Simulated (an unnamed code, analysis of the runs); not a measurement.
# Scatterers in a linear Fe chain

Which defect blocks the current most, and in which spin?

Program: the unnamed code. Level of theory: DFT PBE, plane waves, PAW; relaxation of a chain's period, in the first sound run; inputs show where later runs differ. Results are calculated unless marked as measured.

Report form: the programs' logs are mostly left out.

In doubt: warnings of the run leave room for a lower electronic state (steps 5, 6), so energies may not be the lowest and differences between runs may mislead.

### Step 1. Set-up

The cell holds 1 atom: 1 Fe. Its edges and angles: a = 7.500 Å, b = 7.500 Å, c = 2.455 Å, α = 90.0°, β = 90.0°, γ = 90.0°. Vacuum lies along a and b. The structure's axis is c.

### Step 2. Relaxation of atoms and period

Band widths follow the bond lengths, so the chain is relaxed first. The atoms and the third cell vector are free; the box across stays fixed as vacuum. Moments are seeded so that a magnetic state can form if it lies lower. A Fermi-Dirac smearing is set since the result may be a metal. The pressure printed is a third of the stress's trace over the whole box, vacuum included; only the stress along the axis is relaxed.

input.yaml

```yaml
crystal:
  lattice:
    - [7.5, 0.0, 0.0]
    - [0.0, 7.5, 0.0]
    - [0.0, 0.0, 2.4552]
  atoms:
    - { symbol: Fe, position: [0.5, 0.5, 0.0], spin: 3.0 }
magnetization:
  spin_polarized: true
kpoints:
  mp_grid: { grid: [1, 1, 33] }
scf:
  occupations: { method: fermi_dirac, width: 0.05 }
hamiltonian:
  xc: pbe
relax:
  cell: { fix: [a, b, alpha, beta, gamma] }
  max_steps: 60
```

On the command line:

```bash
$ dft run input.yaml --threads 4 --pin off --max-ram 8192MiB --backend cpu --events-out ev --progress --plain --runs-dir out
```

The job ended after 10 s (4 threads of Intel Xeon Platinum 8259CL at 2.50GHz (Skylake/Cascade Lake), shared host; peak memory 0.49 GiB; 25 s of CPU time).

Step by step:

```
step  energy less that of the first step (eV)  largest force component (eV/Å)  pressure (GPa)  volume (Å³)
   1                                   0.0000                          0.0000           -0.89       138.10
   2                                  -0.0470                          0.0000           -0.62       134.19
   3                                  -0.0784                          0.0000           -0.11       127.46
  4*                                  -0.0778                          0.0000           -0.10       127.46
```

Relaxation steps marked * repeat the geometry before them on a plane-wave basis chosen anew for their cell, so energy and pressure can jump there.

| cell as run | before | after | change |
| --- | --- | --- | --- |
| c (Å) | 2.455 | 2.266 | -7.7 % |

The relaxed structure:

```
Fe
1.0
     7.50000    0.00000    0.00000
     0.00000    7.50000    0.00000
     0.00000    0.00000    2.26595
Fe
1
Direct
  0.50000 0.50000 0.00000
```

This step gave:

| Quantity | Value |
| --- | --- |
| energy at zero smearing | -4477.2635 eV |
| total moment | 3.310 μB |
| absolute moment | 3.328 μB |
| cell length along the wire | 2.266 Å |

Site moment by atom:

```csv
atom,site moment (μB)
Fe1,2.95
```

The cell's length comes to 2.266 Å with an absolute moment of 3.33 μB a cell.

### Step 3. The wire at its relaxed period

This step: DFT PBE, plane waves, PAW; channels and complex bands of a perfect chain (unnamed code).

At the relaxed period the Bloch states of the perfect chain are found at each energy: those that move forward count the open channels, and those that decay describe how a disturbance dies away inside the wire itself. An energy step of 0.035 eV is under the 0.039 eV that the program asks for its thermal average at 300 K.

input.yaml, the sections that differ from step 2:

```yaml
crystal:
  lattice:
    - [7.5, 0.0, 0.0]
    - [0.0, 7.5, 0.0]
    - [0.0, 0.0, 2.2659499374]
  atoms:
    - { symbol: Fe, position: [0.5, 0.5, 0.0], spin: 2.95 }
kpoints:
  mp_grid: { grid: [1, 1, 36] }
output:
  transmission:
    e_range: [-2, 2]
    de: 0.035
    kmesh: [1, 1]
    reduced_basis: true
    leads: [[0, 0]]
# magnetization, scf, hamiltonian: as in step 2
# relax: removed
```

Wall time 18 s (4 threads); peak memory 0.53 GiB; 60 s of CPU time.

Numbers from this step:

```
energy at zero smearing                                   : -4477.2642 eV
total moment                                              : 3.309 μB
absolute moment                                           : 3.327 μB
channels at the energy nearest the Fermi level, spin up   : 1
channels at the energy nearest the Fermi level, spin down : 5
conductance of the lead as this run defines it            : 2.999 G₀
band gap                                                  : 0 eV
```

The open channels of the lead by energy, zero at the Fermi level:

```
energy (eV)  spin up  spin down
     -2.000        4          1
     -1.790        4          1
     -1.615        4          1
     -1.405        4          1
     -1.195        4          3
     -0.985        1          3
     -0.810        1          3
     -0.600        1          4
     -0.390        1          4
     -0.215        1          4
     -0.005        1          5
      0.205        1          5
      0.415        1          6
      0.590        1          6
      0.800        1          5
      1.010        1          5
      1.185        1          4
      1.395        3          4
      1.605        3          4
      1.815        3          3
```

Spin up; the slowest values at each energy, most degenerate partners merged, listed up to 1.5 1/Å. Table of Im kz of the slowest decaying states by energy, zero at the Fermi level:

```csv
energy (eV),decay 1 (Å⁻¹),decay 2 (Å⁻¹),decay 3 (Å⁻¹),decay 4 (Å⁻¹)
-2.0000,0.704,0.864,1.20,1.23
-1.7550,0.838,0.961,1.18,1.20
-1.5100,0.939,1.04,1.16,1.18
-1.2650,1.02,1.11,1.13,1.15
-0.9850,0.0407,0.207,1.10,1.11
-0.7400,0.190,0.346,1.08,1.09
-0.4950,0.248,0.437,1.05,1.07
-0.2500,0.280,0.508,1.02,1.05
-0.0050,0.295,0.567,0.982,1.03
0.2400,0.296,0.616,0.947,1.02
0.4850,0.284,0.659,0.910,1.00
0.7650,0.253,0.702,0.866,0.984
1.0100,0.206,0.735,0.826,0.970
1.2550,0.122,0.765,0.784,0.957
1.5000,0.740,0.793,0.925,0.945
1.7450,0.692,0.818,0.887,0.932
```

Spin down; the slowest values at each energy, most degenerate partners merged, listed up to 1.5 1/Å. Im kz of the slowest decaying states against energy, zero at the Fermi level:

```csv
energy (eV),decay 1 (Å⁻¹),decay 2 (Å⁻¹),decay 3 (Å⁻¹),decay 4 (Å⁻¹)
-2.000,0.552,0.668,1.06,1.15
-1.790,0.473,0.616,1.02,1.11
-1.615,0.393,0.568,0.976,1.08
-1.405,0.264,0.503,0.921,1.03
-1.195,0.427,0.857,0.979,1.10
-0.985,0.331,0.783,0.921,1.08
-0.810,0.217,0.710,0.867,1.06
-0.600,0.601,0.792,1.03,1.10
-0.390,0.448,0.702,1.00,1.08
-0.215,0.222,0.610,0.983,1.05
-0.005,0.460,0.957,1.03,1.21
0.205,0.173,0.931,0.998,1.18
0.415,0.905,0.968,1.15,1.34
0.590,0.883,0.942,1.12,1.32
0.800,0.354,0.858,0.910,1.09
1.010,0.540,0.833,0.877,1.06
1.185,0.318,0.644,0.813,0.848
1.395,0.515,0.74,0.790,0.812
1.605,0.641,0.770,0.775,0.818
1.815,0.0300,0.735,0.736,0.752
```

By hand: the program gives 4.1311 × 10^14 S/m² over the cell's cross-section of 56.25 Å² = 5.625 × 10^-19 m², so one cell conducts 2.324 × 10^-4 S. Divided by G0 = 2e²/h = 7.748 × 10^-5 S this is 3.00 G0, a resistance of 4.30 kΩ.

At the computed energy nearest the Fermi level there are 1 spin-up and 5 spin-down channels, and the thermal average gives 3.00 G₀.

### Step 4. Relaxing the junction, 15 atoms, defect OH placed at the side, bridge site

This step: DFT PBE, plane waves, PAW; relaxation of a junction in a chain, ends held (unnamed code).

System of this step: linear Fe chain, OH placed at the side, bridge site. The cell holds 15 atoms: 13 Fe, 1 O and 1 H. Cell: a = 7.500 Å, b = 7.500 Å, c = 29.457 Å, α = 90.0°, β = 90.0°, γ = 90.0°. Regions: held atoms, 7 atoms (7 Fe); free atoms, 8 atoms (6 Fe, 1 O and 1 H). Vacuum lies along a and b. The structure's axis is c.

8 atoms at the defect are free to relax, while 7 stay where the perfect chain has them, so that the ends still repeat as a lead.

input.yaml

```yaml
crystal:
  lattice:
    - [7.5, 0.0, 0.0]
    - [0.0, 7.5, 0.0]
    - [0.0, 0.0, 29.4573491858]
  atoms:
    - { symbol: Fe, position: [0.5, 0.5, 0.0], spin: 2.95 }
    - { symbol: Fe, position: [0.5, 0.5, 0.076923077], spin: 2.95 }
    - { symbol: Fe, position: [0.5, 0.5, 0.153846154], spin: 2.95 }
    - { symbol: Fe, position: [0.5, 0.5, 0.230769231], spin: 2.95 }
    - { symbol: Fe, position: [0.5, 0.5, 0.307692308], spin: 2.95 }
    - { symbol: Fe, position: [0.5, 0.5, 0.384615385], spin: 2.95 }
    - { symbol: Fe, position: [0.5, 0.5, 0.461538462], spin: 2.95 }
    - { symbol: Fe, position: [0.5, 0.5, 0.538461538], spin: 2.95 }
    - { symbol: Fe, position: [0.5, 0.5, 0.615384615], spin: 2.95 }
    - { symbol: Fe, position: [0.5, 0.5, 0.692307692], spin: 2.95 }
    - { symbol: Fe, position: [0.5, 0.5, 0.769230769], spin: 2.95 }
    - { symbol: Fe, position: [0.5, 0.5, 0.846153846], spin: 2.95 }
    - { symbol: Fe, position: [0.5, 0.5, 0.923076923], spin: 2.95 }
    - { symbol: O, position: [0.5, 0.696941169, 0.503212272], spin: 0.3 }
    - { symbol: H, position: [0.5, 0.826274502, 0.520185965] }
magnetization:
  spin_polarized: true
kpoints:
  mp_grid: { grid: [1, 1, 3] }
scf:
  occupations: { method: fermi_dirac, width: 0.05 }
hamiltonian:
  xc: pbe
relax:
  constraints: [{ sites: [0, 1, 2, 3, 10, 11, 12] }]
  f_tol: 0.03
  max_steps: 40
```

Wall time 32 min (4 threads); peak memory 5.1 GiB.

The run was cut off at the time limit before the relaxation met all its tests.

The program's message: “Error: SIGTERM received: cancelled by the caller after 23 completed ionic steps”

### Step 5. Relaxation of the scattering region, 13 atoms, defect one Fe replaced by Zn

System of this step: linear Fe chain, one Fe replaced by Zn. The cell holds 13 atoms: 12 Fe and 1 Zn. Its edges and angles: a = 7.500 Å, b = 7.500 Å, c = 29.277 Å, α = 90.0°, β = 90.0°, γ = 90.0°. Regions: held atoms, 7 atoms (7 Fe); free atoms, 6 atoms (5 Fe and 1 Zn). Vacuum lies along a and b. The structure's axis is c.

6 atoms at the defect are free to relax, while 7 stay where the perfect chain has them, so that the ends still repeat as a lead.

input.yaml, the sections that differ from step 4:

```yaml
crystal:
  lattice:
    - [7.5, 0.0, 0.0]
    - [0.0, 7.5, 0.0]
    - [0.0, 0.0, 29.2773491858]
  atoms:
    - { symbol: Fe, position: [0.5, 0.5, 0.0], spin: 2.95 }
    - { symbol: Fe, position: [0.5, 0.5, 0.077396008], spin: 2.95 }
    - { symbol: Fe, position: [0.5, 0.5, 0.154792015], spin: 2.95 }
    - { symbol: Fe, position: [0.5, 0.5, 0.232188023], spin: 2.95 }
    - { symbol: Fe, position: [0.5, 0.5, 0.30958403], spin: 2.95 }
    - { symbol: Fe, position: [0.5, 0.5, 0.386980038], spin: 2.95 }
    - { symbol: Zn, position: [0.5, 0.5, 0.461301996] }
    - { symbol: Fe, position: [0.5, 0.5, 0.535623955], spin: 2.95 }
    - { symbol: Fe, position: [0.5, 0.5, 0.613019962], spin: 2.95 }
    - { symbol: Fe, position: [0.5, 0.5, 0.69041597], spin: 2.95 }
    - { symbol: Fe, position: [0.5, 0.5, 0.767811977], spin: 2.95 }
    - { symbol: Fe, position: [0.5, 0.5, 0.845207985], spin: 2.95 }
    - { symbol: Fe, position: [0.5, 0.5, 0.922603992], spin: 2.95 }
# magnetization, kpoints, scf, hamiltonian, relax: as in step 4
```

Wall time 3.9 min (4 threads); peak memory 3.7 GiB.

The steps of the relaxation:

| step | energy less that of the first step (eV) | largest force component (eV/Å) |
| --- | --- | --- |
| 1 | 0.0000 | 2.7061 |
| 2 | -0.3707 | 1.5960 |
| 3 | -0.6294 | 0.6755 |
| 4 | -0.6584 | 0.3220 |
| 5 | -0.6660 | 0.1173 |
| 6 | -0.6668 | 0.0322 |
| 7 | -0.6669 | 0.0031 |

The atoms that moved most (Å):

```csv
atom,dx,dy,dz,length
Fe8,0.000,0.000,0.289,0.289
Fe6,0.000,0.000,-0.171,0.171
Fe10,0.000,0.000,0.164,0.164
Fe9,0.000,0.000,0.064,0.064
Zn7,0.000,0.000,0.057,0.057
Fe5,0.000,0.000,0.037,0.037
```

This step gave:

```
energy at zero smearing : -57045.2700 eV
total moment            : 39.59 μB
absolute moment         : 40.06 μB
```

Site moment by atom:

| atom | site moment (μB) |
| --- | --- |
| Fe1 | 2.97 |
| Fe2 | 2.96 |
| Fe3 | 2.98 |
| Fe4 | 2.97 |
| Fe5 | 2.77 |
| Fe6 | 2.73 |
| Zn7 | 0.02 |
| Fe8 | 2.72 |
| Fe9 | 2.76 |
| Fe10 | 2.84 |
| Fe11 | 2.83 |
| Fe12 | 2.96 |
| Fe13 | 2.98 |

The largest force component on a free atom ends at 0.003 eV/Å, under the limit of 0.03. Zn ends nearest to Fe at 2.40 Å and Fe at 2.41 Å.

### Step 6. Transmission between the leads, k-mesh 1×1×5, defect one Fe replaced by Zn

This step: DFT PBE, plane waves, PAW; transmission of a junction in a chain (unnamed code).

The cell is now read as a scatterer between two semi-infinite leads, named by two sites one period apart. The scattering states in its self-consistent potential are matched to the leads' states at each energy. One point across is taken, as for a wire in vacuum.

input.yaml

```yaml
crystal:
  lattice:
    - [7.5, 0.0, 0.0]
    - [0.0, 7.5, 0.0]
    - [0.0, 0.0, 29.2773491858]
  atoms:
    - { symbol: Fe, position: [0.5, 0.5, 2.0e-10], spin: 2.95 }
    - { symbol: Fe, position: [0.5, 0.5, 0.0773960077], spin: 2.95 }
    - { symbol: Fe, position: [0.5, 0.5, 0.1547920152], spin: 2.95 }
    - { symbol: Fe, position: [0.5, 0.5, 0.2321880227], spin: 2.95 }
    - { symbol: Fe, position: [0.5, 0.5, 0.3108322708], spin: 2.77 }
    - { symbol: Fe, position: [0.5, 0.5, 0.3811409846], spin: 2.73 }
    - { symbol: Zn, position: [0.5, 0.5, 0.4632454545] }
    - { symbol: Fe, position: [0.5, 0.5, 0.5454942979], spin: 2.72 }
    - { symbol: Fe, position: [0.5, 0.5, 0.6152170439], spin: 2.76 }
    - { symbol: Fe, position: [0.5, 0.5, 0.6960014372], spin: 2.84 }
    - { symbol: Fe, position: [0.5, 0.5, 0.7678119772], spin: 2.95 }
    - { symbol: Fe, position: [0.5, 0.5, 0.8452079847], spin: 2.95 }
    - { symbol: Fe, position: [0.5, 0.5, 0.9226039922], spin: 2.95 }
magnetization:
  spin_polarized: true
kpoints:
  mp_grid: { grid: [1, 1, 5] }
scf:
  occupations: { method: fermi_dirac, width: 0.05 }
hamiltonian:
  xc: pbe
output:
  transmission:
    e_range: [-2, 2]
    de: 0.035
    kmesh: [1, 1]
    reduced_basis: true
    leads: [[12, 0]]
  dos: { projected: true, e_range: [-4, 3] }
  write_potential: true
  write_density: true
  volumetric_format: npy
```

Run time: 4.9 min. Hardware: 4 threads; peak memory 5.1 GiB; 18 min of CPU time.

Numbers from this step:

```yaml
energy_at_zero_smearing: -57045.2904 eV
total_moment: 39.33 μB
absolute_moment: 39.86 μB
transmission_at_the_energy_nearest_the_fermi_level_spin_up: 0.9897
transmission_at_the_energy_nearest_the_fermi_level_spin_down: 0.9720
step_of_the_lead_s_hamiltonian: 34.2 meV
conductance_of_the_junction: 0.9810 G₀
```

The transmission by energy, zero at the Fermi level:

```
energy (eV)  spin up  spin down
     -2.000    0.530      0.896
     -1.790    0.914      0.879
     -1.615     1.05      0.847
     -1.405    0.969      0.808
     -1.195    0.985      0.843
     -1.090     1.18      0.895
     -0.985    0.848      0.923
     -0.810    0.996      0.835
     -0.600    0.989      0.850
     -0.390    0.987      0.906
     -0.215    0.988      0.942
     -0.005    0.990      0.972
      0.205    0.991      0.998
      0.415    0.992       1.04
      0.590    0.990       1.22
      0.800    0.986       2.09
      1.010    0.979       2.46
      1.185    0.970       2.76
      1.395    0.958       2.91
      1.605     2.77       2.74
      1.815     2.87       2.93
```

Open channels of the lead against energy, zero at the Fermi level:

```csv
energy (eV),spin up,spin down
-2.00,4,1
-1.90,4,1
-1.79,4,1
-1.69,4,1
-1.58,4,1
-1.48,4,1
-1.37,4,1
-1.23,4,1
-1.12,4,3
-1.02,3,3
-0.92,1,3
-0.81,1,3
-0.70,1,3
-0.60,1,4
-0.49,1,4
-0.39,1,4
-0.28,1,4
-0.18,1,4
-0.07,1,5
-0.01,1,5
0.07,1,5
0.17,1,5
0.28,1,6
0.38,1,6
0.48,1,6
0.59,1,6
0.69,1,5
0.80,1,5
0.91,1,5
1.01,1,5
1.11,1,4
1.22,1,4
1.36,1,4
1.47,3,4
1.57,3,4
1.68,3,4
1.78,3,4
1.89,3,1
1.99,3,3
```

Projected DOS an atom over height of the atomic layer and energy from the Fermi level. Layers: Fe Fe Fe Fe Fe Fe Zn Fe Fe Fe Fe Fe Fe (hydrogen named only where alone); broadened by a Gaussian of 0.15 eV, since few k-points sample the long cell.

Ten even steps from '_' (0.07 states/eV) to '@' (4.21 states/eV), each cell a mean:
```
..::::..--::__----..::....
------::++==__====--==::--
============__============
++******==++__**++++++**++
******##--++__++--++==****
++++==++::==__--::==--++++
========--==__----==--====
----::--::--__::::::::--::
--::--------__------------
======--**++__**##**##====
****++++@@##__**##++**++++
====----++==__==++--==--==
::----....::__--::..--::::
::..--::..::__::..::::..--
::--::--====__====--::--::
++++==****++__++******++==
%%####****%%__##**########
%%%%@@@@++##__**++%%**%%@@
##%%%%%%++++__********%%##
++++++++++--__--======++++
............__..::::::....
__________..==..__________
```
Columns: height of the atomic layer (Å) from 5.9e-9 to 27.0 (not evenly spaced); rows upwards: energy from the Fermi level (eV) from -3.98 to 1.47.

By hand: the program gives 1.3513 × 10^14 S/m² over the cell's cross-section of 56.25 Å² = 5.625 × 10^-19 m², so one cell conducts 7.601 × 10^-5 S. Divided by G0 = 2e²/h = 7.748 × 10^-5 S this is 0.981 G0, a resistance of 13.2 kΩ.

The conductance is 0.981 G₀, with 1 spin-up and 5 spin-down channels open in the lead. The lead's Hamiltonian steps by 34.2 meV, which the program calls too much for a lead.

### Step 7. Landauer integrals

This step: Landauer integrals over the computed T(E), interpolated linearly between its energies (analysis of the runs above).

Conductance and thermopower are moments of T(E) over the thermal window; sliding the window along E stands for a gate that leaves T(E) rigid.

This step gave:

| Property | Result |
| --- | --- |
| conductance at 300 K, interpolated from T(E) | 0.9810 G₀ |
| thermopower at 300 K | -0.5020 μV/K |
| Lorenz number over L0 | 0.9991 |
| spin polarisation of the transmission | 0.8787 % |

T(E) held rigid; rough near sharp steps of T(E). Table of conductance at 300 K by shift of the leads' level:

shift of the leads' level (eV), conductance at 300 K (G₀) and a bar from the least value:
```
     -1.6       0.94 #
     -1.4       0.89 
     -1.2       0.91 
     -1.0       0.90 
     -0.8       0.91 
     -0.6       0.92 
     -0.4       0.94 #
     -0.2       0.97 #
      0.0       0.98 #
      0.2       0.99 ##
      0.4       1.02 ##
      0.6       1.13 ####
      0.8       1.52 ##########
      1.0       1.72 #############
      1.2       1.88 ################
      1.4       2.10 ####################
      1.6       2.75 ##############################
```

T(E) held rigid; rough near sharp steps of T(E). The thermopower at 300 K by shift of the leads' level:

```csv
shift of the leads' level (eV),thermopower at 300 K (μV/K)
-1.65,-0.370
-1.55,1.57
-1.45,2.72
-1.40,2.65
-1.30,-0.284
-1.20,-6.28
-1.10,-0.854
-1.05,7.94
-0.95,-0.507
-0.85,-0.608
-0.75,0.993
-0.65,-1.51
-0.60,-1.57
-0.50,-1.04
-0.40,-1.23
-0.30,-0.785
-0.20,-0.595
-0.15,-0.61
-0.05,-0.542
0.05,-0.489
0.15,-0.505
0.20,-0.531
0.30,-0.732
0.40,-1.44
0.50,-3.57
0.60,-8.39
0.65,-10.9
0.75,-10.8
0.85,-5.60
0.95,-3.16
1.05,-3.25
1.10,-3.39
1.20,-2.90
1.30,-2.37
1.40,-14.0
1.45,-15.7
1.55,-4.07
1.65,-1.45
```

The two levels move by half the bias each and T(E) is held rigid. Current from the zero-bias T(E) against bias:

```csv
bias (V),current from the zero-bias T(E) (μA)
0.000,0
0.100,7.60
0.200,15.2
0.300,22.8
0.400,30.4
0.500,38.0
0.600,45.6
0.700,53.2
0.800,60.8
0.900,68.4
1.000,76.0
1.100,83.7
1.200,91.5
1.300,99.6
1.400,108
1.500,117
1.600,126
1.700,136
1.800,145
1.900,155
2.000,165
```

By hand, Mott's formula: S = −(π²k²T/3e) d ln T/dE, and π²k²T/3e = 7.33 μV/K × eV at 300 K. The computed T is 1.95 at -0.075 eV and 1.97 at +0.065 eV (both spins added), so d ln T/dE ≈ 0.0679 per eV and S ≈ -0.498 μV/K, against -0.502 from the integrals.

The thermopower is -0.502 μV/K. The Lorenz ratio is 1.00, where the Wiedemann-Franz law gives 1. Moving the level by up to 0.1 eV either way gives -0.59 to -0.49 μV/K.

(Continued in part 2 of 2.)

[Logs are printed without paths, hosts, clocks, repeated set-up lines and the standing remarks that a program may print on its own settings, such as how far it seeks lower states.]

[Hosts, paths, dates, database ids (printed as entryN), source tags and the programs' standing remarks are cut or masked in the printed files.]
